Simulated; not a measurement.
Entries from a set of simulations; values are calculated unless marked as measured.

**Ti2NS2 MXene monolayer in a perpendicular field**

The cell holds 5 atoms: 2 S, 2 Ti and 1 N. Its edges and angles: a = 3.145 Å, b = 3.145 Å, c = 23.422 Å, α = 90.0°, β = 90.0°, γ = 120.0°. Vacuum lies along c.

```
method                                        : plane-wave DFT, PBE-D3(BJ), built-in PAW (and 2 further levels or steps)
program                                       : unnamed code
settings of one run                           : cutoff 420 eV, 18×18×1 k-mesh, smearing width 0.05 eV, 1 layers, stack Ti2NS2 MXene monolayer
cost                                          : 11 runs, 2.9 min in all on 4 threads of Intel Xeon Platinum 8259CL at 2.50GHz (Skylake/Cascade Lake), shared host (the runs of this entry)
notes                                         : The program’s warnings: xc potential rough in thin density. The first relaxation ran with spin and lost its moment, and the later runs have none; other magnetic states were not tried. The MXene’s terminations sit over the metal atoms of its far layer; the site over carbon or nitrogen, which some compounds prefer, was not run.
gap without field                             : none
work function, upper face                     : 5.77 eV
equivalent conductor thickness, atoms held    : 7.35 Å
equivalent conductor thickness, atoms relaxed : 7.37 Å
```

The induced dipole equals that of a perfect conductor 7.35 Å thick, while the outer atoms lie 5.42 Å apart. There is no gap over 0.03 eV, with or without the field.

[Logs are printed without paths, hosts, clocks, repeated set-up lines and the standing remarks that a program may print on its own settings, such as how far it seeks lower states.]

[Hosts, paths, dates, database ids (printed as entryN), source tags and the programs' standing remarks are cut or masked in the printed files.]

[Maps of the electrostatic potential energy from the program leave out the sawtooth potential of an applied field or a dipole correction, so their vacuum need not be flat; planar profiles and work functions include it.]
